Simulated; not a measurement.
# Simulated STM of V monolayer on Al(100), started antiferromagnetic, part 3 of 4

What would an STM show on V monolayer on Al(100), started antiferromagnetic at several biases?

Plane-wave DFT, PBE, built-in PAW (the session's first sound run).

So far, work function, upper face (eV): step 2 (relaxing the slab) 4.55.

## (3) Band densities for the images (continued)

Level of this step: plane-wave DFT, PBE, built-in PAW; Tersoff-Hamann images.

Spin density in the ca plane at fractional y = 0.000, with atoms of Al and V within 0.2 Å of it.

Values in units of 1e-1 e/Å³, 6 rows by 16 columns, each cell a mean:
```
-0.1  0.0  0.0  0.0  0.0  0.0 -0.1  0.3  4.3  6.1  0.4  0.0  0.0  0.0  0.0  0.0
 0.0  0.0  0.0  0.0  0.0  0.0  0.0  0.2  0.5  0.5  0.1  0.0  0.0  0.0  0.0  0.0
 0.0  0.0  0.0  0.0  0.0  0.0  0.0  0.0  0.0  0.0  0.0  0.0  0.0  0.0  0.0  0.0
 0.0  0.0  0.0  0.0  0.0  0.0  0.0  0.0  0.1  0.1  0.0  0.0  0.0  0.0  0.0  0.0
 0.0  0.0  0.0  0.0  0.0  0.0 -0.1  0.2  0.9  1.1  0.2  0.0  0.0  0.0  0.0  0.0
-0.1  0.0  0.0  0.0  0.0  0.0 -0.1  0.3  6.5  9.5  0.5  0.0  0.0  0.0  0.0  0.0
```
Columns run along c (16.0 Å, from fractional 0.30 to 0.94 of the cell), rows up along a (4.0 Å). Atoms in or near the plane, at fractional coordinates: Al at (0.34, 0.00), Al at (0.42, 0.50), Al at (0.50, 0.00), Al at (0.59, 0.50), V at (0.66, 0.00).

Band density in the ca plane at fractional y = 0.000, with atoms of Al and V within 0.2 Å of it.

Ten steps, logarithmic in the rise over the least value, from '0' (0.00 Å⁻³) to '9' (0.48 Å⁻³), each cell a mean:
```
21001111111110011111135799764311000000000000
11111111111111111111123466443211000000000000
11111111111111111111112233333211000000000000
11111111111111111111111122222210000000000000
00001110011111011110001111222210000000000000
00001110001110011110001111222210000000000000
01111111011111111110011112222210000000000000
11111111111111111111111222232210000000000000
11111111111111111111112344433211000000000000
21001111111111111111124677654211000000000000
21001111111110001101136899864321000000000000
```
Columns run along c (16.0 Å, from fractional 0.30 to 0.94 of the cell), rows up along a (4.0 Å). Atoms in or near the plane, at fractional coordinates: Al at (0.34, 0.00), Al at (0.42, 0.50), Al at (0.50, 0.00), Al at (0.59, 0.50), V at (0.66, 0.00).

Band density in the ca plane at fractional y = 0.000, with atoms of Al and V within 0.2 Å of it.

Ten steps, logarithmic in the rise over the least value, from '0' (0.0 Å⁻³) to '9' (1.2 Å⁻³), each cell a mean:
```
21001221111211012111235799753210000000000000
22112221111221122111123566543210000000000000
12211222112222222211112233332110000000000000
11111121112211112211111122222110000000000000
11111111012211112210001112222110000000000000
11111110012211112210001112222110000000000000
11111111112211112210011112222110000000000000
11111122122211122211111223332110000000000000
22212221111222222111122344432210000000000000
21111221111221112111234687653210000000000000
21001221111210011111235899864210000000000000
```
Columns run along c (16.0 Å, from fractional 0.30 to 0.94 of the cell), rows up along a (4.0 Å). Atoms in or near the plane, at fractional coordinates: Al at (0.34, 0.00), Al at (0.42, 0.50), Al at (0.50, 0.00), Al at (0.59, 0.50), V at (0.66, 0.00).

By hand: a state at energy E under a flat barrier decays with κ = 0.512 √(barrier in eV) Å⁻¹. For the window at +0.2 V the mean barrier is 4.60 − (+0.10) = 4.50 eV, so κ = 1.09 Å⁻¹ for states at the zone centre; the fit gives 1.10 Å⁻¹. The two agree.

Over the biases and setpoints the corrugation runs from 0.0018 to 0.14 Å.

## (4) Another functional: hamiltonian.xc = "lda"

This step: plane-wave DFT, LDA, built-in PAW; Tersoff-Hamann images, but for the change named below.

The geometry is kept and the functional is LDA; other changes against the main runs: but for the change named below files.

The input, input.yaml:

```yaml
crystal:
  lattice:
    - [4.05, 0.0, 0.0]
    - [0.0, 4.05, 0.0]
    - [0.0, 0.0, 25.1]
  atoms:
    - { symbol: Al, position: [0.0, 0.0, 0.3386454183] }
    - { symbol: Al, position: [0.5, 0.5, 0.3386454183] }
    - { symbol: Al, position: [0.0, 0.5, 0.4193227092] }
    - { symbol: Al, position: [0.5, 0.0, 0.4193227092] }
    - { symbol: Al, position: [0.0, 0.0, 0.5027102873] }
    - { symbol: Al, position: [0.5, 0.5, 0.5027102765] }
    - { symbol: Al, position: [0.0, 0.5, 0.5868543697] }
    - { symbol: Al, position: [0.5, 0.0, 0.5868543697] }
    - { symbol: V, position: [0.0, 0.0, 0.6585953503], spin: 3.0 }
    - { symbol: V, position: [0.5, 0.5, 0.6585952539], spin: -3.0 }
magnetization:
  spin_polarized: true
kpoints:
  mp_grid: { grid: [16, 16, 1] }
hamiltonian:
  xc: lda
scf:
  occupations: { method: fermi_dirac, width: 0.05 }
  convergence: { dr2_threshold: 1.0e-09 }
  n_extra_bands: 22
efield:
  axis: 3
  dipole_correction: true
  ramp_position: 0.97
  ramp_width: 0.06
output:
  band_densities: [{ e_range: [-0.7, 0] }, { e_range: [0, 0.7] }]
  write_potential: true
  write_density: true
  volumetric_format: npy
```

On the command line:

```bash
$ dft run input.yaml --threads 4 --pin off --max-ram 6144MiB --backend cpu --events-out ev --progress --plain --runs-dir out
```

Numbers of over 12 decimals in the logs are rounded to 6 here.

The log of the run:

```text
[...]
Crystal: 10 atoms, lattice volume = 411.703 Å³
Basis set: ecut = 420 eV, 8099 PW (Γ)
Bands: 47, of which v1, the nominal top of the filled ones, is band 25 counted from 1 (24 counted from 0)
Symmetry: 8 space group operations
k-points: 45 of 256
[...]
Starting moments: Σ|m| = 6 μB on 2 of 10 sites
[...]
SCF iter   1: F=—  HF=-9822.866022 eV  |F-HF|=—  |Δ(HF+E_count)|=         —  Δρ=4.12e-2 (↑4.12e-2 ↓4.12e-2)  dr2=1.99e1  dr2_m=5.81e0  M=0.001 μB ∫|m|=1.955 μB  β_m=0.30  ethr=3.10e-3  p=-0.000 e·Å  D=-2.84e-7 V/Å  ΔV_dip=0.00 eV  dr2_dipole=2.11e0  V_vac-E_F(+/−)=6.97/6.97 eV  ⟨swp⟩=8.5  Hψ=22521  notcnv=0  defer=458
[...]
SCF iter  14: F=-9819.113276 eV  HF=-9819.113276 eV  |F-HF|=4.00e-11  |Δ(HF+E_count)|=  5.28e-10  Δρ=4.72e-8 (↑4.72e-8 ↓3.74e-8)  dr2=3.53e-11  dr2_m=3.37e-12  M=-0.000 μB ∫|m|=3.865 μB  ethr=1.00e-12  p=-0.029 e·Å  D=-1.29e-2 V/Å  ΔV_dip=0.32 eV  dr2_dipole=2.12e-12  V_vac-E_F(+/−)=4.83/4.51 eV  ⟨swp⟩=1.7  Hψ=9859  notcnv=0
SCF 1 converged in 14 iterations: F = -9819.113276 eV  dr2 = 3.53e-11
[...]
SCF converged after 14 iterations
Magnetization: -0.0000 μB (25.0000 up, 25.0000 down)
Absolute magnetization: 3.8677 μB (∫|ρ↑−ρ↓|, with the PAW one-centre terms)
[...]
Per-site moments (μB) at R_I (Å): [(-0.017934, 1.181310), (0.017934, 1.181310), (1.643647289525356e-8, 1.181310), (1.643647297317974e-8, 1.181310), (0.00191013, 1.181310), (-0.00191019, 1.181310), (-6.592767915194467e-8, 1.117801), (-6.592767904613233e-8, 1.117801), (1.594096, 1.117802), (-1.594099, 1.117801)]
Free energy (F): -9819.113276 eV
[...]
Internal energy: -9819.038224 eV  (E = F + TS)
E sigma→0 (E₀):  -9819.075750 eV
Entropy (-TS):   -0.075051 eV (-7.505 meV/atom)
Fermi energy:    0.782521 eV
Dipole field:    D = -0.012877 V/Å  (p = -0.029298 e·Å, saw-weighted, corrected)
Work function:   Φ+ = 4.8341 eV   Φ− = 4.5109 eV
[...]
--- Band table (eV; the first three rows and the last of 90) ---
  k-point 0 ↑: bands = [... 21 lower, -0.0540, 0.3872, 0.3872, 0.4280, 0.9223, 1.2851, 1.8362, 1.8362, ... 18 higher]
  k-point 1 ↑: bands = [... 21 lower, -0.0577, 0.4124, 0.4417, 0.5846, 0.9699, 1.5263, 1.7402, 1.8315, ... 18 higher]
  k-point 2 ↑: bands = [... 21 lower, -0.0262, 0.4872, 0.5423, 0.8087, 1.3004, 1.5687, 1.8115, 2.0876, ... 18 higher]
  k-point 44 ↓: bands = [... 21 lower, -0.4409, -0.3601, -0.3601, 0.3743, 0.7536, 0.7687, 0.7687, 1.1076, ... 18 higher]
--- Band densities, each state counted as filled ---
  window                                       electrons  max residual (eV)  cut levels
  e_range: [-0.7, 0]                 3.042969 + 3.042969             2.8e-6           0
  e_range: [0, 0.7]                  2.269531 + 2.269531             4.8e-4           0
```

Run time: 100 s. Hardware: 4 threads of Arm Neoverse V1, shared host; peak memory 2.1 GiB; 6.5 min of CPU time.

Numbers from this step:

```yaml
energy_at_zero_smearing: -9819.0757 eV
work_function_upper_face: 4.834 eV
work_function_lower_face: 4.511 eV
dipole_along_the_normal: -0.02930 e·Å
decay_constant_at_minus_0p7_v: 1.146 Å⁻¹
decay_constant_at_plus_0p7_v: 1.133 Å⁻¹
step_between_the_vacuum_levels: 0.3232 eV
```

Tip height over the top atom over a1 and a2. Constant current at the density 1.264e-03 e/Å^3, sample bias -0.7 V.

Values in Å, 12 rows by 16 columns, each cell a mean:
```
3.0054 3.0046 3.0030 3.0009 2.9992 2.9983 2.9977 2.9971 2.9970 2.9973 2.9979 2.9987 2.9999 3.0019 3.0039 3.0051
3.0036 3.0028 3.0016 3.0001 2.9989 2.9980 2.9980 2.9979 2.9978 2.9980 2.9980 2.9983 2.9993 3.0007 3.0023 3.0031
3.0002 3.0002 2.9995 2.9988 2.9981 2.9985 2.9987 2.9992 2.9992 2.9990 2.9986 2.9982 2.9984 2.9992 2.9999 3.0002
2.9986 2.9984 2.9982 2.9981 2.9988 2.9997 3.0008 3.0012 3.0014 3.0012 3.0002 2.9993 2.9984 2.9981 2.9982 2.9986
2.9974 2.9979 2.9980 2.9984 2.9996 3.0014 3.0030 3.0042 3.0046 3.0036 3.0023 3.0005 2.9990 2.9981 2.9980 2.9976
2.9970 2.9971 2.9979 2.9988 2.9999 3.0021 3.0044 3.0054 3.0058 3.0050 3.0035 3.0010 2.9993 2.9983 2.9975 2.9970
2.9970 2.9973 2.9979 2.9987 2.9999 3.0019 3.0039 3.0051 3.0054 3.0046 3.0030 3.0009 2.9992 2.9983 2.9977 2.9971
2.9978 2.9980 2.9980 2.9983 2.9993 3.0007 3.0023 3.0031 3.0036 3.0028 3.0016 3.0001 2.9989 2.9980 2.9980 2.9979
2.9992 2.9990 2.9986 2.9982 2.9984 2.9992 2.9999 3.0002 3.0002 3.0002 2.9995 2.9988 2.9981 2.9985 2.9987 2.9992
3.0014 3.0012 3.0002 2.9993 2.9984 2.9981 2.9982 2.9986 2.9986 2.9984 2.9982 2.9981 2.9988 2.9997 3.0008 3.0012
3.0046 3.0036 3.0023 3.0005 2.9990 2.9981 2.9980 2.9976 2.9974 2.9979 2.9980 2.9984 2.9996 3.0014 3.0030 3.0042
3.0058 3.0050 3.0035 3.0010 2.9993 2.9983 2.9975 2.9970 2.9970 2.9971 2.9979 2.9988 2.9999 3.0021 3.0044 3.0054
```
Columns: a1 from 0 to 0.967; rows upwards: a2 from 0 to 0.967.

Tip height over the top atom over a1 and a2. Constant current at the density 1.264e-03 e/Å^3, sample bias -0.7 V, tip polarisation 0.4 along the up spin.

Ten even steps from '0' (2.962 Å) to '9' (3.045 Å), each cell a mean:
```
999988776555444444455567788999
999888766554443334445566788899
988887665544433333444556678888
888776655443333333334455667788
777766554433222222233445566777
666655443322221112222334455666
555554433221111111112233445555
555444332211100000111223344455
444433322110000000001122333444
444333221110000000001112233344
444333221100000000000112233344
444333221110000000001112233344
444433322110000000001122333444
554443322211000000011222334445
555544433221111111112233444555
666555443322211111222334455566
777665544333222222233344556677
877776655443332223334455667777
888877665544333333344556677888
999887766554443334445566778899
999988776555444444455567788999
999988776655444444455667788999
```
Columns: a1 from 0 to 0.967; rows upwards: a2 from 0 to 0.967.

Tip height over the top atom over a1 and a2. Constant current at the density 5.399e-04 e/Å^3, sample bias +0.7 V.

Values in Å, 12 rows by 16 columns, each cell a mean:
```
3.037 3.033 3.026 3.013 2.996 2.978 2.960 2.948 2.945 2.953 2.968 2.986 3.004 3.019 3.030 3.035
3.027 3.025 3.019 3.011 3.001 2.987 2.975 2.967 2.965 2.970 2.981 2.994 3.006 3.015 3.022 3.026
3.007 3.007 3.007 3.007 3.005 3.001 2.997 2.993 2.993 2.995 2.999 3.003 3.006 3.007 3.007 3.007
2.982 2.985 2.992 2.999 3.006 3.011 3.014 3.015 3.015 3.015 3.013 3.009 3.003 2.996 2.988 2.983
2.956 2.962 2.975 2.990 3.005 3.017 3.026 3.031 3.032 3.029 3.023 3.012 2.999 2.983 2.968 2.958
2.941 2.950 2.965 2.985 3.004 3.020 3.031 3.037 3.039 3.035 3.026 3.013 2.996 2.976 2.957 2.944
2.945 2.953 2.968 2.986 3.004 3.019 3.030 3.035 3.037 3.033 3.026 3.013 2.996 2.978 2.960 2.948
2.965 2.970 2.981 2.994 3.006 3.015 3.022 3.026 3.027 3.025 3.019 3.011 3.001 2.987 2.975 2.967
2.993 2.995 2.999 3.003 3.006 3.007 3.007 3.007 3.007 3.007 3.007 3.007 3.005 3.001 2.997 2.993
3.015 3.015 3.013 3.009 3.003 2.996 2.988 2.983 2.982 2.985 2.992 2.999 3.006 3.011 3.014 3.015
3.032 3.029 3.023 3.012 2.999 2.983 2.968 2.958 2.956 2.962 2.975 2.990 3.005 3.017 3.026 3.031
3.039 3.035 3.026 3.013 2.996 2.976 2.957 2.944 2.941 2.950 2.965 2.985 3.004 3.020 3.031 3.037
```
Columns: a1 from 0 to 0.967; rows upwards: a2 from 0 to 0.967.

Tip height over the top atom over a1 and a2. Constant current at the density 5.399e-04 e/Å^3, sample bias +0.7 V, tip polarisation 0.4 along the up spin.

Values in Å, 12 rows by 16 columns, each cell a mean:
```
3.11 3.10 3.09 3.06 3.03 3.00 2.97 2.95 2.94 2.96 2.98 3.02 3.05 3.07 3.09 3.11
3.09 3.08 3.07 3.05 3.02 3.00 2.97 2.95 2.95 2.96 2.98 3.01 3.04 3.06 3.08 3.09
3.05 3.05 3.04 3.03 3.01 2.99 2.97 2.95 2.95 2.96 2.98 3.00 3.02 3.03 3.05 3.05
3.01 3.01 3.00 3.00 2.99 2.97 2.96 2.95 2.95 2.96 2.97 2.98 2.99 3.00 3.01 3.01
2.97 2.97 2.97 2.97 2.96 2.96 2.95 2.95 2.95 2.95 2.96 2.96 2.97 2.97 2.97 2.97
2.94 2.94 2.95 2.95 2.95 2.95 2.95 2.95 2.95 2.95 2.95 2.95 2.95 2.95 2.95 2.94
2.95 2.95 2.95 2.96 2.96 2.95 2.95 2.95 2.95 2.95 2.95 2.95 2.96 2.95 2.95 2.95
2.98 2.98 2.98 2.98 2.97 2.96 2.96 2.95 2.95 2.95 2.96 2.97 2.97 2.98 2.98 2.98
3.03 3.03 3.02 3.01 2.99 2.98 2.96 2.95 2.95 2.96 2.97 2.99 3.00 3.01 3.02 3.03
3.07 3.06 3.05 3.04 3.01 2.99 2.97 2.95 2.95 2.96 2.98 3.00 3.03 3.04 3.06 3.07
3.10 3.09 3.08 3.06 3.03 3.00 2.97 2.95 2.94 2.96 2.98 3.01 3.04 3.07 3.09 3.10
3.11 3.10 3.09 3.07 3.03 3.00 2.97 2.95 2.94 2.95 2.98 3.02 3.05 3.08 3.10 3.11
```
Columns: a1 from 0 to 0.967; rows upwards: a2 from 0 to 0.967.

Site moment by atom:

```csv
atom,site moment (μB)
Al1,-0.02
Al2,0.02
Al3,0.00
Al4,0.00
Al5,0.00
Al6,0.00
Al7,0.00
Al8,0.00
V9,1.59
V10,-1.59
```

The work function comes to 4.83 eV, +0.23 eV from the first level.

## (5) Another functional: hamiltonian.xc = "r2scan"

This step: plane-wave DFT, r2SCAN, built-in PAW; Tersoff-Hamann images, but for the change named below.

The geometry is kept and the functional is r2SCAN; other changes against the main runs: but for the change named below files and cutoff 420 → 500.

input.yaml, as its differences from that of step 4:

```diff
@@ -21,3 +21,3 @@
 hamiltonian:
-  xc: lda
+  xc: r2scan
 scf:
```

The log of the run:

```text
[...]
Crystal: 10 atoms, lattice volume = 411.703 Å³
Basis set: ecut = 500 eV, 10539 PW (Γ), exchange–correlation on 120×120×768 points (64 copies of the dense FFT grid, shifted against one another)
Bands: 47, of which v1, the nominal top of the filled ones, is band 25 counted from 1 (24 counted from 0)
Symmetry: 8 space group operations
k-points: 45 of 256
[...]
Starting moments: Σ|m| = 6 μB on 2 of 10 sites
[...]
SCF iter   1: F=—  HF=-10154.252496 eV  |F-HF|=—  |Δ(HF+E_count)|=         —  Δρ=1.33e-2 (↑1.33e-2 ↓1.33e-2)  dr2=1.72e1  dr2_τ=2.56e-2  dr2_m=2.25e-1  M=-0.001 μB ∫|m|=5.479 μB  β_m=0.30  ethr=3.10e-3  p=0.000 e·Å  D=7.85e-8 V/Å  ΔV_dip=-0.00 eV  dr2_dipole=2.32e0  V_vac-E_F(+/−)=6.72/6.72 eV  ⟨swp⟩=8.3  Hψ=22295  notcnv=0  defer=518
[...]
SCF iter  20: F=-10153.995579 eV  HF=-10153.995579 eV  |F-HF|=2.49e-10  |Δ(HF+E_count)|=   1.21e-9  Δρ=1.78e-7 (↑1.01e-7 ↓1.78e-7)  dr2=5.93e-10  dr2_τ=2.18e-12  dr2_m=1.18e-11  M=0.000 μB ∫|m|=5.879 μB  ethr=1.23e-12  p=-0.018 e·Å  D=-7.81e-3 V/Å  ΔV_dip=0.20 eV  dr2_dipole=5.80e-11  V_vac-E_F(+/−)=4.64/4.44 eV  ⟨swp⟩=17.6  Hψ=28065  notcnv=0
SCF 1 converged in 20 iterations: F = -10153.995579 eV  dr2 = 5.93e-10
[...]
this state was not tested for a lower state beside it, because the mixer in use, unlike msr1, does not test its closes by its own steps (another_mixer; see scf.mixing.algorithm and scf.lower_state_search)
SCF converged after 20 iterations
Magnetization: 0.0000 μB (25.0000 up, 25.0000 down)
Absolute magnetization: 5.8845 μB (∫|ρ↑−ρ↓|, with the PAW one-centre terms)
[...]
Per-site moments (μB) at R_I (Å): [(-0.032755, 1.181310), (0.032754, 1.181310), (-1.5789277295237308e-7, 1.181310), (-1.5789277303633993e-7, 1.181310), (0.00208237, 1.181310), (-0.00208189, 1.181310), (4.2539685246429783e-7, 1.117801), (4.253968522349369e-7, 1.117801), (2.336691, 1.117802), (-2.336679, 1.117801)]
Free energy (F): -10153.995579 eV
[...]
Internal energy: -10153.936282 eV  (E = F + TS)
E sigma→0 (E₀):  -10153.965930 eV
Entropy (-TS):   -0.059296 eV (-5.930 meV/atom)
Fermi energy:    0.970761 eV
Dipole field:    D = -0.007821 V/Å  (p = -0.017794 e·Å, saw-weighted, corrected)
Work function:   Φ+ = 4.6351 eV   Φ− = 4.4388 eV
[...]
--- Band table (eV; the first three rows and the last of 90) ---
  k-point 0 ↑: bands = [... 21 lower, 0.1656, 0.4439, 0.4794, 0.4794, 1.2586, 1.5412, 2.1017, 2.1017, ... 18 higher]
  k-point 1 ↑: bands = [... 21 lower, 0.1015, 0.4916, 0.5044, 0.7502, 1.2655, 1.8612, 2.0077, 2.1127, ... 18 higher]
  k-point 2 ↑: bands = [... 21 lower, 0.1981, 0.5787, 0.5915, 0.9739, 1.6459, 1.9114, 2.1430, 2.6451, ... 18 higher]
  k-point 44 ↓: bands = [... 21 lower, -0.2734, -0.2734, -0.2079, 0.3310, 0.8326, 0.8326, 1.0181, 1.3553, ... 18 higher]
--- Band densities, each state counted as filled ---
  window                                       electrons  max residual (eV)  cut levels
  e_range: [-0.7, 0]                 2.531250 + 2.531250             3.0e-6           0
  e_range: [0, 0.7]                  1.734375 + 1.734375             4.9e-4           0
```

The job ended after 3.4 min (4 threads; peak memory 3.2 GiB; 14 min of CPU time).

Numbers from this step:

* energy at zero smearing: -10153.9659 eV
* work function, upper face: 4.635 eV
* work function, lower face: 4.439 eV
* dipole along the normal: -0.01779 e·Å
* decay constant at -0.7 V: 1.143 Å⁻¹
* decay constant at +0.7 V: 1.120 Å⁻¹
* step between the vacuum levels: 0.1963 eV

Tip height over the top atom over a1 and a2. Constant current at the density 1.273e-03 e/Å^3, sample bias -0.7 V.

Ten even steps from '0' (2.9970 Å) to '9' (3.0050 Å), each cell a mean:
```
988765433333555555533333456788
887654332233444444433223345678
666532211122344444322111223566
444322100012233333221000122344
443211000011223332211000011234
332211000011233333211000011223
333211000112344444321100011233
333322111223455555432211122333
444432222335677777653322223444
554433333446788988764433333445
664433333446789998764433333446
554433333446788988764433333445
444433223345678887654332233444
333322111223566666532211122333
333221000122344444322100012233
332211000011234443211000011223
333211000011223332211000011233
444321100011233333211000112344
555432211122333333322111223455
777653322223444444432222335677
988764433333445554433333446788
998764433333446664433333446789
```
Columns: a1 from 0 to 0.967; rows upwards: a2 from 0 to 0.967.

Tip height over the top atom over a1 and a2. Constant current at the density 1.273e-03 e/Å^3, sample bias -0.7 V, tip polarisation 0.4 along the up spin.

Ten even steps from '0' (2.94 Å) to '9' (3.06 Å), each cell a mean:
```
999998877665555555556677889999
999988776655554445555667788999
998887766555444444455566778889
888777665544433333444556677788
777776655443333233334455667777
776665544332222222223344556667
666655443322111111122334455666
655554433221110001112233445555
555544332211000000011223344555
555443322110000000001122334455
555443322110000000001122334455
555443322110000000001122334455
555544332211000000011223344555
555544432211100000111223444555
666555443222111111122234455566
666665544332222222223344556666
777766554433322222333445566777
888777665544333333344556677788
888887766554444444445566778888
999988776655544444555667788999
999988876665555555556667888999
999998877665555555556677889999
```
Columns: a1 from 0 to 0.967; rows upwards: a2 from 0 to 0.967.

Tip height over the top atom over a1 and a2. Constant current at the density 5.236e-04 e/Å^3, sample bias +0.7 V.

Ten even steps from '0' (2.988 Å) to '9' (3.007 Å), each cell a mean:
```
999988765432110001123456788999
999988776433211011233467788999
999888776544322222344567788899
888887776655433333455667778888
777777777766555555566777777777
555666777777766666777777766655
444456677778888888887777665444
223345567788888888888776554332
111234567788999999988776543211
001123456788999999988765432110
000123456788999999988765432100
001123456788999999988765432110
011233467788999999988776433211
222344567788899999888776544322
333455667778888888887776655433
555566777777777777777777766555
666777777766655555666777777766
888887777665444444456677778888
888888776554332223345567788888
999988776543211111234567788999
999988765432110001123456788999
999988765432100000123456788999
```
Columns: a1 from 0 to 0.967; rows upwards: a2 from 0 to 0.967.

Tip height over the top atom over a1 and a2. Constant current at the density 5.236e-04 e/Å^3, sample bias +0.7 V, tip polarisation 0.4 along the up spin.

Ten even steps from '0' (2.92 Å) to '9' (3.08 Å), each cell a mean:
```
999998877665544444556677889999
999988876655444444455667888999
999888776654443334445667788899
888877766544433333444566777888
877776665443333233334456667777
777666554433222222233445566677
666655544332211111223344555666
555554433222111111122233445555
554444332211100000111223344445
444443322211000000011222334444
444433322110000000001122333444
444433322111000000011122333444
444444332211000000011223344444
555544433221110001112233444555
666555443322211111222334455566
766665554433222222233445556666
777776655443332223334455667777
888877765544333333344556777888
998887776554443334445567778889
999988776655444444455667788999
999998877655444444455677889999
999998877665544444556677889999
```
Columns: a1 from 0 to 0.967; rows upwards: a2 from 0 to 0.967.

Site moment by atom:

```
atom  site moment (μB)
 Al1             -0.03
 Al2              0.03
 Al3              0.00
 Al4              0.00
 Al5              0.00
 Al6              0.00
 Al7              0.00
 Al8              0.00
  V9              2.34
 V10             -2.34
```

The work function comes to 4.64 eV, +0.03 eV from the first level.

(Continued in part 4 of 4.)

[Logs are printed without paths, hosts, clocks, repeated set-up lines and the standing remarks that a program may print on its own settings, such as how far it seeks lower states.]

[Hosts, paths, dates, database ids (printed as entryN), source tags and the programs' standing remarks are cut or masked in the printed files.]
